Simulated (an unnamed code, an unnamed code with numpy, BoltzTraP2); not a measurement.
# NaTlI2 (invented, CuAu-ordered zincblende type): band edges against volume, part 2 of 2

How does the volume move the gap of NaTlI2 (invented, CuAu-ordered zincblende type)? The cell was relaxed beforehand at this level; its volume lies 28.4 % over that of the starting entry.

unnamed code; DFT PBEsol, scalar-relativistic, plane waves, PAW.

So far, gap on the ground-state mesh (eV): step 2 (tighter thresholds) 2.62; step 3 (effective masses) 2.62; step 5 (bands over the whole zone, band mesh 8×8×6, V/V0 1.06) 2.69; step 6 (effective masses, V/V0 1.06) 2.69; step 9 (curvature at the band edges, V/V0 1.03) 2.66.

### Step 10. Another volume, V/V0 0.97

The cell differs from the one that the last finished run ended in (a 5.268 → 5.163 Å, b 5.268 → 5.163 Å, c 7.518 → 7.374 Å).

input.yaml reads:

```yaml
crystal:
  lattice:
    - [5.1625404056, 0.0, 0.0]
    - [0.0, 5.1625404056, 0.0]
    - [0.0, 0.0, 7.3735669912]
  atoms:
    - { symbol: Na, position: [0.0, 0.0, 0.0] }
    - { symbol: Tl, position: [0.5, 0.5, 0.5] }
    - { symbol: I, position: [0.0, 0.5, 0.2192142035] }
    - { symbol: I, position: [0.5, 0.0, 0.7807857965] }
kpoints:
  mp_grid: { grid: [6, 6, 4] }
hamiltonian:
  xc: pbesol
scf:
  occupations: { method: gaussian, width: 0.02 }
output:
  forces: true
  stress: true
  eigenvalues: true
relax:
  adjacent_minimum: "off"
  f_tol: 0.001
  max_steps: 60
  cell: { stress_tol: 0.02, fix: [volume] }
```

Command:

```bash
$ dft run input.yaml --threads 4 --pin off --max-ram 8192MiB --backend cpu --events-out ev --progress --plain --runs-dir out
```

It took 20 s on 4 threads of Arm Neoverse V1, shared host; peak memory 0.57 GiB; 80 s of CPU time.

The steps of the relaxation:

| step | energy less that of the first step (eV) | largest force component (eV/Å) | pressure (GPa) | volume (Å³) |
| --- | --- | --- | --- | --- |
| 1 | 0.0000 | 0.0247 | 0.37 | 196.52 |
| 2 | -0.0002 | 0.0069 | 0.36 | 196.52 |
| 3 | -0.0003 | 0.0002 | 0.35 | 196.52 |
| 4* | -0.0003 | 0.0002 | 0.35 | 196.52 |

Relaxation steps marked * repeat the geometry before them on a plane-wave basis chosen anew for their cell, so energy and pressure can jump there.

The run keeps the 8 symmetry operations that it works with, so distortions that break them were not tested.

| conventional cell, symmetrised | before | after | change |
| --- | --- | --- | --- |
| a (Å) | 5.163 | 5.163 | +0.0 % |
| b (Å) | 5.163 | 5.163 | +0.0 % |
| c (Å) | 7.374 | 7.373 | -0.0 % |
| volume (Å³/atom) | 49.13 | 49.13 | +0.0 % |

The atoms that moved most (Å, as changes of fractional coordinates times the final cell):

| atom | dx | dy | dz | length |
| --- | --- | --- | --- | --- |
| I3 | 0.000 | 0.000 | -0.010 | 0.010 |
| I4 | 0.000 | 0.000 | 0.010 | 0.010 |

The relaxed structure:

```xyz
4
Lattice="5.1626 0.0000 0.0000 0.0000 5.1626 0.0000 0.0000 0.0000 7.3735" Properties=species:S:1:pos:R:3 pbc="T T T"
Na    0.0000    0.0000    0.0000
Tl    2.5813    2.5813    3.6867
I     0.0000    2.5813    1.6060
I     2.5813    0.0000    5.7674
```

The cell grew by 0.0 % in volume. From the first step to the last the energy fell by 0.000 eV, across changes of basis, and the largest move was 0.010 Å (I3 and 1 other atom alike).

### Step 11. Bands over the whole zone, band mesh 8×8×6, V/V0 0.97

input.yaml reads:

```yaml
crystal:
  lattice:
    - [5.1625758237, 0.0, 0.0]
    - [0.0, 5.1625758237, 0.0]
    - [0.0, 0.0, 7.3734658181]
  atoms:
    - { symbol: Na, position: [0.0, 0.0, 0.0] }
    - { symbol: Tl, position: [0.5, 0.5, 0.5] }
    - { symbol: I, position: [0.0, 0.5, 0.217814781] }
    - { symbol: I, position: [0.5, 0.0, 0.782185219] }
kpoints:
  mp_grid: { grid: [6, 6, 4] }
  band_path:
    path:
      - [[0.0, 0.0, 0.0], [0.0, 0.5, 0.0], [0.5, 0.5, 0.0], [0.0, 0.0, 0.0], [0.0, 0.0, 0.5], [0.0, 0.5, 0.5], [0.5, 0.5, 0.5], [0.0, 0.0, 0.5]]
      - [[0.0, 0.5, 0.0], [0.0, 0.5, 0.5]]
      - [[0.5, 0.5, 0.0], [0.5, 0.5, 0.5]]
    npoints: 8
hamiltonian:
  xc: pbesol
scf:
  occupations: { method: gaussian, width: 0.01 }
  n_extra_bands: 10
output:
  eigenvalues: true
  boltztrap: { nscf_kmesh: [8, 8, 6] }
checkpoint:
  read: start.run
  write: ck
  compress: false
  write_wavefunctions: false
  write_every: 100000
```

The job ended after 21 s (4 threads; peak memory 0.62 GiB).

### Step 12. Effective masses, V/V0 0.97

input.yaml, the sections that differ from step 11:

```yaml
kpoints:
  mp_grid: { grid: [6, 6, 4] }
output:
  eigenvalues: true
  eigenstates:
    kpoints:
      - [0.0, 0.0, -0.5]
      - [0.006573196, 0.0, -0.5]
      - [0.0, 0.006573196, -0.5]
      - [0.0, 0.0, -0.490611812]
      - [0.004647951, 0.004647951, -0.5]
      - [0.004647951, -0.004647951, -0.5]
      - [0.004647951, 0.0, -0.493361548]
      - [0.004647951, 0.0, -0.506638452]
      [... 257 more points cut here ...]
# crystal, hamiltonian, scf, checkpoint: as in step 11
```

Run time: 50 s. Hardware: 4 threads; peak memory 1.1 GiB.

At V/V0 = 0.97 the gap is 2.58 eV, from A to Z, against 2.66 eV (A to Z) at 1.03.

### Step 13. Another volume, V/V0 0.94

The cell differs from the one that the last finished run ended in (a 5.163 → 5.109 Å, b 5.163 → 5.109 Å, c 7.373 → 7.297 Å).

input.yaml reads:

```yaml
crystal:
  lattice:
    - [5.1087600321, 0.0, 0.0]
    - [0.0, 5.1087600321, 0.0]
    - [0.0, 0.0, 7.2967534157]
  atoms:
    - { symbol: Na, position: [0.0, 0.0, 0.0] }
    - { symbol: Tl, position: [0.5, 0.5, 0.5] }
    - { symbol: I, position: [0.0, 0.5, 0.2192142035] }
    - { symbol: I, position: [0.5, 0.0, 0.7807857965] }
kpoints:
  mp_grid: { grid: [6, 6, 4] }
hamiltonian:
  xc: pbesol
scf:
  occupations: { method: gaussian, width: 0.02 }
output:
  forces: true
  stress: true
  eigenvalues: true
relax:
  adjacent_minimum: "off"
  f_tol: 0.001
  max_steps: 60
  cell: { stress_tol: 0.02, fix: [volume] }
```

It took 19 s on 4 threads; peak memory 0.57 GiB.

The steps of the relaxation:

| step | energy less that of the first step (eV) | largest force component (eV/Å) | pressure (GPa) | volume (Å³) |
| --- | --- | --- | --- | --- |
| 1 | 0.0000 | 0.0535 | 0.80 | 190.44 |
| 2 | -0.0010 | 0.0115 | 0.78 | 190.44 |
| 3 | -0.0011 | 0.0003 | 0.77 | 190.44 |
| 4* | -0.0011 | 0.0003 | 0.77 | 190.44 |

Relaxation steps marked * repeat the geometry before them on a plane-wave basis chosen anew for their cell, so energy and pressure can jump there.

The run keeps the 8 symmetry operations that it works with, so distortions that break them were not tested.

| conventional cell, symmetrised | before | after | change |
| --- | --- | --- | --- |
| a (Å) | 5.109 | 5.108 | -0.0 % |
| b (Å) | 5.109 | 5.108 | -0.0 % |
| c (Å) | 7.297 | 7.299 | +0.0 % |
| volume (Å³/atom) | 47.61 | 47.61 | +0.0 % |

The atoms that moved most (Å, as changes of fractional coordinates times the final cell):

| atom | dx | dy | dz | length |
| --- | --- | --- | --- | --- |
| I4 | 0.000 | 0.000 | 0.020 | 0.020 |
| I3 | 0.000 | 0.000 | -0.020 | 0.020 |

The relaxed structure:

```xyz
4
Lattice="5.1079 0.0000 0.0000 0.0000 5.1079 0.0000 0.0000 0.0000 7.2991" Properties=species:S:1:pos:R:3 pbc="T T T"
Na    0.0000    0.0000    0.0000
Tl    2.5540    2.5540    3.6495
I     0.0000    2.5540    1.5797
I     2.5540    0.0000    5.7194
```

The relaxation ends with a largest force component of 2.6e-4 eV/Å.

### Step 14. Bands over the whole zone, band mesh 8×8×6, V/V0 0.94

input.yaml reads:

```yaml
crystal:
  lattice:
    - [5.1079452484, 0.0, 0.0]
    - [0.0, 5.1079452484, 0.0]
    - [0.0, 0.0, 7.2990814554]
  atoms:
    - { symbol: Na, position: [0.0, 0.0, 0.0] }
    - { symbol: Tl, position: [0.5, 0.5, 0.5] }
    - { symbol: I, position: [0.0, 0.5, 0.2164283457] }
    - { symbol: I, position: [0.5, 0.0, 0.7835716543] }
kpoints:
  mp_grid: { grid: [6, 6, 4] }
  band_path:
    path:
      - [[0.0, 0.0, 0.0], [0.0, 0.5, 0.0], [0.5, 0.5, 0.0], [0.0, 0.0, 0.0], [0.0, 0.0, 0.5], [0.0, 0.5, 0.5], [0.5, 0.5, 0.5], [0.0, 0.0, 0.5]]
      - [[0.0, 0.5, 0.0], [0.0, 0.5, 0.5]]
      - [[0.5, 0.5, 0.0], [0.5, 0.5, 0.5]]
    npoints: 8
hamiltonian:
  xc: pbesol
scf:
  occupations: { method: gaussian, width: 0.01 }
  n_extra_bands: 10
output:
  eigenvalues: true
  boltztrap: { nscf_kmesh: [8, 8, 6] }
checkpoint:
  read: start.run
  write: ck
  compress: false
  write_wavefunctions: false
  write_every: 100000
```

Elapsed: 20 s, on 4 threads; peak memory 0.61 GiB; 78 s of CPU time.

Electronic bands along the path, in eV, zero at the Fermi level of the run; v1 is the highest filled band, c1 the lowest empty one:

| point | v4 | v3 | v2 | v1 | c1 | c2 | c3 | c4 |
| --- | --- | --- | --- | --- | --- | --- | --- | --- |
| Γ | -2.67 | -2.53 | -2.53 | -2.43 | 1.63 | 2.41 | 2.82 | 2.82 |
| halfway | -3.00 | -2.85 | -2.58 | -1.75 | 1.92 | 2.32 | 2.90 | 3.43 |
| X | -3.22 | -2.77 | -2.75 | -1.50 | 2.13 | 2.45 | 2.96 | 3.68 |
| halfway | -3.18 | -3.06 | -2.91 | -1.58 | 1.79 | 1.99 | 3.28 | 4.26 |
| M | -3.13 | -3.13 | -2.95 | -1.86 | 1.47 | 1.47 | 3.79 | 4.17 |
| halfway | -3.23 | -2.87 | -2.81 | -1.59 | 1.82 | 2.34 | 2.95 | 4.24 |
| Γ | -2.67 | -2.53 | -2.53 | -2.43 | 1.63 | 2.41 | 2.82 | 2.82 |
| halfway | -3.03 | -2.62 | -2.62 | -1.96 | 1.46 | 2.71 | 2.91 | 2.91 |
| Z | -2.85 | -2.83 | -2.83 | -1.67 | 1.27 | 3.00 | 3.00 | 3.24 |
| halfway | -2.86 | -2.80 | -2.79 | -1.81 | 1.91 | 2.43 | 2.85 | 3.67 |
| R | -2.75 | -2.75 | -2.75 | -2.19 | 1.87 | 2.70 | 2.91 | 3.84 |
| halfway | -3.09 | -2.95 | -2.83 | -1.56 | 2.14 | 2.31 | 3.53 | 3.93 |
| A | -3.21 | -3.21 | -3.09 | -1.27 | 2.27 | 2.27 | 3.71 | 4.11 |
| halfway | -3.18 | -2.85 | -2.69 | -1.61 | 2.19 | 2.53 | 2.73 | 4.32 |
| Z | -2.85 | -2.83 | -2.83 | -1.67 | 1.27 | 3.00 | 3.00 | 3.24 |
| jump to X | -3.22 | -2.77 | -2.75 | -1.50 | 2.13 | 2.45 | 2.96 | 3.68 |
| halfway | -2.93 | -2.76 | -2.75 | -1.79 | 2.00 | 2.67 | 2.82 | 3.72 |
| R | -2.75 | -2.75 | -2.75 | -2.19 | 1.87 | 2.70 | 2.91 | 3.84 |
| jump to M | -3.13 | -3.13 | -2.95 | -1.86 | 1.47 | 1.47 | 3.79 | 4.17 |
| halfway | -3.17 | -3.17 | -3.02 | -1.54 | 1.79 | 1.79 | 3.94 | 4.06 |
| A | -3.21 | -3.21 | -3.09 | -1.27 | 2.27 | 2.27 | 3.71 | 4.11 |

On this path the gap is indirect, 2.54 eV, with the valence top at A and the conduction bottom at Z. The least direct gap is 2.93 eV.

### Step 15. Effective masses, V/V0 0.94

input.yaml, the sections that differ from step 14:

```yaml
kpoints:
  mp_grid: { grid: [6, 6, 4] }
output:
  eigenvalues: true
  eigenstates:
    kpoints:
      - [0.0, 0.0, -0.5]
      - [0.006503638, 0.0, -0.5]
      - [0.0, 0.006503638, -0.5]
      - [0.0, 0.0, -0.490706521]
      - [0.004598766, 0.004598766, -0.5]
      - [0.004598766, -0.004598766, -0.5]
      - [0.004598766, 0.0, -0.493428518]
      - [0.004598766, 0.0, -0.506571482]
      [... 257 more points cut here ...]
# crystal, hamiltonian, scf, checkpoint: as in step 14
```

The job ended after 46 s (4 threads; peak memory 1.1 GiB).

At V/V0 = 0.94 the gap is 2.54 eV, from A to Z, against 2.58 eV (A to Z) at 0.97.

### Step 16. Another volume, V/V0 0.9

The cell differs from the one that the last finished run ended in (a 5.108 → 5.035 Å, b 5.108 → 5.035 Å, c 7.299 → 7.192 Å).

input.yaml reads:

```yaml
crystal:
  lattice:
    - [5.0352424719, 0.0, 0.0]
    - [0.0, 5.0352424719, 0.0]
    - [0.0, 0.0, 7.1917495586]
  atoms:
    - { symbol: Na, position: [0.0, 0.0, 0.0] }
    - { symbol: Tl, position: [0.5, 0.5, 0.5] }
    - { symbol: I, position: [0.0, 0.5, 0.2192142035] }
    - { symbol: I, position: [0.5, 0.0, 0.7807857965] }
kpoints:
  mp_grid: { grid: [6, 6, 4] }
hamiltonian:
  xc: pbesol
scf:
  occupations: { method: gaussian, width: 0.02 }
output:
  forces: true
  stress: true
  eigenvalues: true
  write_density: true
  write_potential: true
  elf: true
  volumetric_format: npy
relax:
  adjacent_minimum: "off"
  f_tol: 0.001
  max_steps: 60
  cell: { stress_tol: 0.02, fix: [volume] }
```

Run time: 20 s. Hardware: 4 threads; peak memory 0.56 GiB.

The relaxation ends with a largest force component of 2.1e-4 eV/Å.

### Step 17. Bands over the whole zone, band mesh 8×8×6, V/V0 0.9

input.yaml reads:

```yaml
crystal:
  lattice:
    - [5.0332711864, 0.0, 0.0]
    - [0.0, 5.0332711864, 0.0]
    - [0.0, 0.0, 7.1973839731]
  atoms:
    - { symbol: Na, position: [0.0, 0.0, 0.0] }
    - { symbol: Tl, position: [0.5, 0.5, 0.5] }
    - { symbol: I, position: [0.0, 0.5, 0.2145871756] }
    - { symbol: I, position: [0.5, 0.0, 0.7854128244] }
kpoints:
  mp_grid: { grid: [6, 6, 4] }
  band_path:
    path:
      - [[0.0, 0.0, 0.0], [0.0, 0.5, 0.0], [0.5, 0.5, 0.0], [0.0, 0.0, 0.0], [0.0, 0.0, 0.5], [0.0, 0.5, 0.5], [0.5, 0.5, 0.5], [0.0, 0.0, 0.5]]
      - [[0.0, 0.5, 0.0], [0.0, 0.5, 0.5]]
      - [[0.5, 0.5, 0.0], [0.5, 0.5, 0.5]]
    npoints: 8
hamiltonian:
  xc: pbesol
scf:
  occupations: { method: gaussian, width: 0.01 }
  n_extra_bands: 10
output:
  eigenvalues: true
  boltztrap: { nscf_kmesh: [8, 8, 6] }
checkpoint:
  read: start.run
  write: ck
  compress: false
  write_wavefunctions: false
  write_every: 100000
```

Elapsed: 19 s, on 4 threads; peak memory 0.6 GiB.

### Step 18. Curvature at the band edges, V/V0 0.9

input.yaml, the sections that differ from step 17:

```yaml
kpoints:
  mp_grid: { grid: [6, 6, 4] }
output:
  eigenvalues: true
  eigenstates:
    kpoints:
      - [0.0, 0.0, -0.5]
      - [0.00640856, 0.0, -0.5]
      - [0.0, 0.00640856, -0.5]
      - [0.0, 0.0, -0.490836006]
      - [0.004531536, 0.004531536, -0.5]
      - [0.004531536, -0.004531536, -0.5]
      - [0.004531536, 0.0, -0.493520078]
      - [0.004531536, 0.0, -0.506479922]
      [... 257 more points cut here ...]
# crystal, hamiltonian, scf, checkpoint: as in step 17
```

Elapsed: 44 s, on 4 threads; peak memory 1.1 GiB; 2.9 min of CPU time.

Principal masses from central differences at 0.008 and 0.03 1/Å; none where several bands meet, where no mass tensor could be fitted or where the gap at the point is too small for a parabola. Band extrema:

| band | point | k1 | k2 | k3 | valleys in the zone | degeneracy | E - E_VBM (eV) | direct gap there (eV) | m1 (m_e) | m2 (m_e) | m3 (m_e) | DOS mass of one valley (m_e) | conductivity mass (m_e) | non-parabolicity (1/eV) |
| --- | --- | --- | --- | --- | --- | --- | --- | --- | --- | --- | --- | --- | --- | --- |
| conduction | Z | 0 | 0 | -0.5 | 1 | 1 | 2.467 | 2.878 | 0.395 | 0.395 | 0.708 | 0.48 | 0.464 | - |
| conduction | M | -0.5 | -0.5 | 0 | 1 | 2 | 2.619 | 3.285 | - | - | - | - | - | - |
| conduction | R | 0 | -0.5 | -0.5 | 2 | 1 | 3.074 | 4.064 | 0.828 | 1.04 | 1.07 | 0.971 | 0.965 | - |
| valence | A | -0.5 | -0.5 | -0.5 | 1 | 1 | 0 | 3.485 | 0.491 | 1.21 | 1.21 | 0.896 | 0.813 | - |
| valence | X | 0 | -0.5 | 0 | 2 | 1 | -0.2346 | 3.582 | - | - | - | - | - | - |

At V/V0 = 0.9 the gap is 2.47 eV, from A to Z, against 2.54 eV (A to Z) at 0.94.

### Step 19. Another volume, V/V0 0.85

The cell differs from the one that the last finished run ended in (a 5.033 → 4.940 Å, b 5.033 → 4.940 Å, c 7.197 → 7.056 Å).

input.yaml reads:

```yaml
crystal:
  lattice:
    - [4.9402151242, 0.0, 0.0]
    - [0.0, 4.9402151242, 0.0]
    - [0.0, 0.0, 7.0560236449]
  atoms:
    - { symbol: Na, position: [0.0, 0.0, 0.0] }
    - { symbol: Tl, position: [0.5, 0.5, 0.5] }
    - { symbol: I, position: [0.0, 0.5, 0.2192142035] }
    - { symbol: I, position: [0.5, 0.0, 0.7807857965] }
kpoints:
  mp_grid: { grid: [6, 6, 4] }
hamiltonian:
  xc: pbesol
scf:
  occupations: { method: gaussian, width: 0.02 }
output:
  forces: true
  stress: true
  eigenvalues: true
relax:
  adjacent_minimum: "off"
  f_tol: 0.001
  max_steps: 60
  cell: { stress_tol: 0.02, fix: [volume] }
```

Elapsed: 87 s, on 4 threads; peak memory 0.55 GiB.

The relaxation ends with a largest force component of 8.2e-5 eV/Å.

### Step 20. Band mesh and path, band mesh 10×10×6, V/V0 0.85

input.yaml reads:

```yaml
crystal:
  lattice:
    - [4.4856200513, 0.0, 0.0]
    - [0.0, 4.4856200513, 0.0]
    - [0.0, 0.0, 8.5586798327]
  atoms:
    - { symbol: Na, position: [0.0, 0.0, 0.0] }
    - { symbol: Tl, position: [0.5, 0.5, 0.5] }
    - { symbol: I, position: [0.0, 0.5, 0.2248263906] }
    - { symbol: I, position: [0.5, 0.0, 0.7751736094] }
kpoints:
  mp_grid: { grid: [6, 6, 4] }
  band_path:
    path:
      - [[0.0, 0.0, 0.0], [0.0, 0.5, 0.0], [0.5, 0.5, 0.0], [0.0, 0.0, 0.0], [0.0, 0.0, 0.5], [0.0, 0.5, 0.5], [0.5, 0.5, 0.5], [0.0, 0.0, 0.5]]
      - [[0.0, 0.5, 0.0], [0.0, 0.5, 0.5]]
      - [[0.5, 0.5, 0.0], [0.5, 0.5, 0.5]]
    npoints: 8
hamiltonian:
  xc: pbesol
scf:
  occupations: { method: gaussian, width: 0.01 }
  n_extra_bands: 10
output:
  eigenvalues: true
  boltztrap: { nscf_kmesh: [10, 10, 6] }
checkpoint:
  read: start.run
  write: ck
  compress: false
  write_wavefunctions: false
  write_every: 100000
```

Run time: 20 s. Hardware: 4 threads; peak memory 0.62 GiB; 77 s of CPU time.

### Step 21. Curvature at the band edges, V/V0 0.85

input.yaml, the sections that differ from step 20:

```yaml
kpoints:
  mp_grid: { grid: [6, 6, 4] }
output:
  eigenvalues: true
  eigenstates:
    kpoints:
      - [0.0, -0.5, -0.5]
      - [0.005711269, -0.5, -0.5]
      - [0.0, -0.494288731, -0.5]
      - [0.0, -0.5, -0.48910275]
      - [0.004038477, -0.495961523, -0.5]
      - [0.004038477, -0.504038477, -0.5]
      - [0.004038477, -0.5, -0.492294481]
      - [0.004038477, -0.5, -0.507705519]
      [... 257 more points cut here ...]
# crystal, hamiltonian, scf, checkpoint: as in step 20
```

It took 39 s on 4 threads; peak memory 1 GiB.

At V/V0 = 0.85 the gap is 2.54 eV, from k = (0.11, 0.11, -0.5) to R, against 2.47 eV (A to Z) at 0.9.

### Step 22. The series

This step: DFT PBEsol, scalar-relativistic, plane waves, PAW (unnamed code with numpy post-processing).

Series, by row:

| V/V0 | pressure (GPa) | gap (eV) | VBM | CBM | electron conductivity mass (m_e) | hole conductivity mass (m_e) |
| --- | --- | --- | --- | --- | --- | --- |
| 1.06 | -0.55 | 2.688 | A | Z | 0.54 | 1.11 |
| 1.03 | -0.3 | 2.658 | A | Z | 0.527 | 1.05 |
| 1 | 0 | 2.624 | A | Z | 0.512 | 0.995 |
| 0.97 | 0.35 | 2.583 | A | Z | 0.497 | 0.938 |
| 0.94 | 0.77 | 2.537 | A | Z | 0.483 | 0.884 |
| 0.9 | 1.46 | 2.467 | A | Z | 0.464 | 0.813 |
| 0.85 | 1.54 | 2.544 | general | R | 0.676 | 0.976 |

The gap by pressure:

| pressure (GPa) | gap (eV) |
| --- | --- |
| -0.550 | 2.69 |
| -0.300 | 2.66 |
| 0.000 | 2.62 |
| 0.350 | 2.58 |
| 0.770 | 2.54 |
| 1.460 | 2.47 |
| 1.540 | 2.54 |

### Step 23. Summary of results

```
V/V0, first and last                             : 1.06 and 0.85
pressure (GPa), first and last                   : -0.55 and 1.54
gap (eV), first and last                         : 2.688 and 2.544
VBM, first and last                              : A and general
CBM, first and last                              : Z and R
electron conductivity mass (m_e), first and last : 0.54 and 0.676
hole conductivity mass (m_e), first and last     : 1.11 and 0.976
```

A parabola through the 4 points from -0.6 to 0.3 GPa with the conduction minimum at Z gives a gap of 2.62 eV and a slope of -117 meV/GPa at zero pressure. The conduction-band minimum moves to another point within the series. A real crystal may change phase within this range. Semilocal functionals usually give gaps that are too small, and light masses that are too light along with them. Spin–orbit coupling is left out, which can shift and split bands of the heavier elements. The structure was built on a prototype and is not known to exist; its stability against other structures was not tested.

[Launcher and loader lines and one remark on files are left out of these logs.]

[Logs are printed without paths, hosts, clocks, repeated set-up lines and the standing remarks that a program may print on its own settings, such as how far it seeks lower states.]

[Hosts, paths, dates, database ids (printed as entryN), source tags and the programs' standing remarks are cut or masked in the printed files.]
